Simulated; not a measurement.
```json
{"subject": "Work function of Au(100): what the settings cost and change", "lattice_ang": [[2.885, 0.0, 0.0], [0.0, 2.885, 0.0], [0.0, 0.0, 30.24]], "atoms": [["Au", 0.0, 0.0, 0.2976], ["Au", 0.5, 0.5, 0.3651], ["Au", 0.0, 0.0, 0.4325], ["Au", 0.5, 0.5, 0.5], ["Au", 0.0, 0.0, 0.5675], ["Au", 0.5, 0.5, 0.6349], ["Au", 0.0, 0.0, 0.7024]], "method": "plane-wave DFT, PBE, built-in PAW (and 8 further levels or steps)", "program": "unnamed code", "settings_of_one_run": "metal Au, face 100, setting PBE, built-in PAW (420 eV)", "cost": "11 runs, 29 min in all on 4 threads of Arm Neoverse N1, shared host (the runs of this entry)", "notes": "The program’s warnings: xc potential rough in thin density. The ladder’s slabs use the tabulated experimental lattice constant (two decimals; a low-temperature value for the alkali metals).", "results": {"work_function_pbe_dft_paw_420_ev": "5.072 eV", "work_function_lda_dft_paw_420_ev": "5.493 eV", "work_function_rpbe_dft_paw_420_ev": "4.889 eV", "work_function_r2scan_dft_paw_500_ev": "5.092 eV", "work_function_lda_norm_conserving_1034_ev": "5.499 eV", "work_function_pbe_all_layers_relaxed": "5.102 eV", "work_function_pbe_with_spin_orbit_coupling_420_ev": "5.093 eV"}}
```

[Logs are printed without paths, hosts, clocks, repeated set-up lines and the standing remarks that a program may print on its own settings, such as how far it seeks lower states.]

[Hosts, paths, dates, database ids (printed as entryN), source tags and the programs' standing remarks are cut or masked in the printed files.]

[Maps of the electrostatic potential energy from the program leave out the sawtooth potential of an applied field or a dipole correction, so their vacuum need not be flat; planar profiles and work functions include it.]
